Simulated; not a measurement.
```xyz
4
Lattice="3.874 0.000 0.000 -1.937 3.355 0.000 0.000 0.000 40.188" Properties=species:S:1:pos:R:3 subject="The In2S2 monolayer between two gates" method="plane-wave DFT, PBE-D3(BJ), built-in PAW (and 1 further level or step)" program="unnamed code" settings_of_one_run="cutoff 420 eV, 42×42×1 k-mesh, Fermi-Dirac occupations, smearing width 0.02585 eV, 1 layers, stack In2S2 monolayer, gates two, alike, added electrons 0, PAW set soft 2, distance from the layer to a gate 5 Å" cost="12 runs, 12 min in all on 4 threads of Intel Xeon Platinum 8488C (Sapphire Rapids), shared host (the runs of this entry)" notes="The program’s warnings: xc potential rough in thin density. Spin-orbit coupling is left out, which matters for the bands of elements this heavy." gap_with_uncharged_gates="1.86 eV" gate_voltage_at_10x1e13_holes_per_cm2="-4.57 V" fermi_level_shift_at_10x1e13_holes_per_cm2="-0.93 eV" gate_voltage_at_10x1e13_electrons_per_cm2="+4.98 V" fermi_level_shift_at_10x1e13_electrons_per_cm2="+1.42 eV" total_capacitance_near_8x1e13_holes_per_cm2="4.38 µF/cm²" mean_quantum_capacitance_near_8x1e13_electrons_per_cm2="52 µF/cm²"
S     0.000    2.237   17.500
In    0.000    0.000   18.695
In    0.000    0.000   21.493
S     0.000    2.237   22.688
```

[Logs are printed without paths, hosts, clocks, repeated set-up lines and the standing remarks that a program may print on its own settings, such as how far it seeks lower states.]

[Hosts, paths, dates, database ids (printed as entryN), source tags and the programs' standing remarks are cut or masked in the printed files.]

[Maps of the electrostatic potential energy from the program leave out the sawtooth potential of an applied field or a dipole correction, so their vacuum need not be flat; planar profiles and work functions include it.]
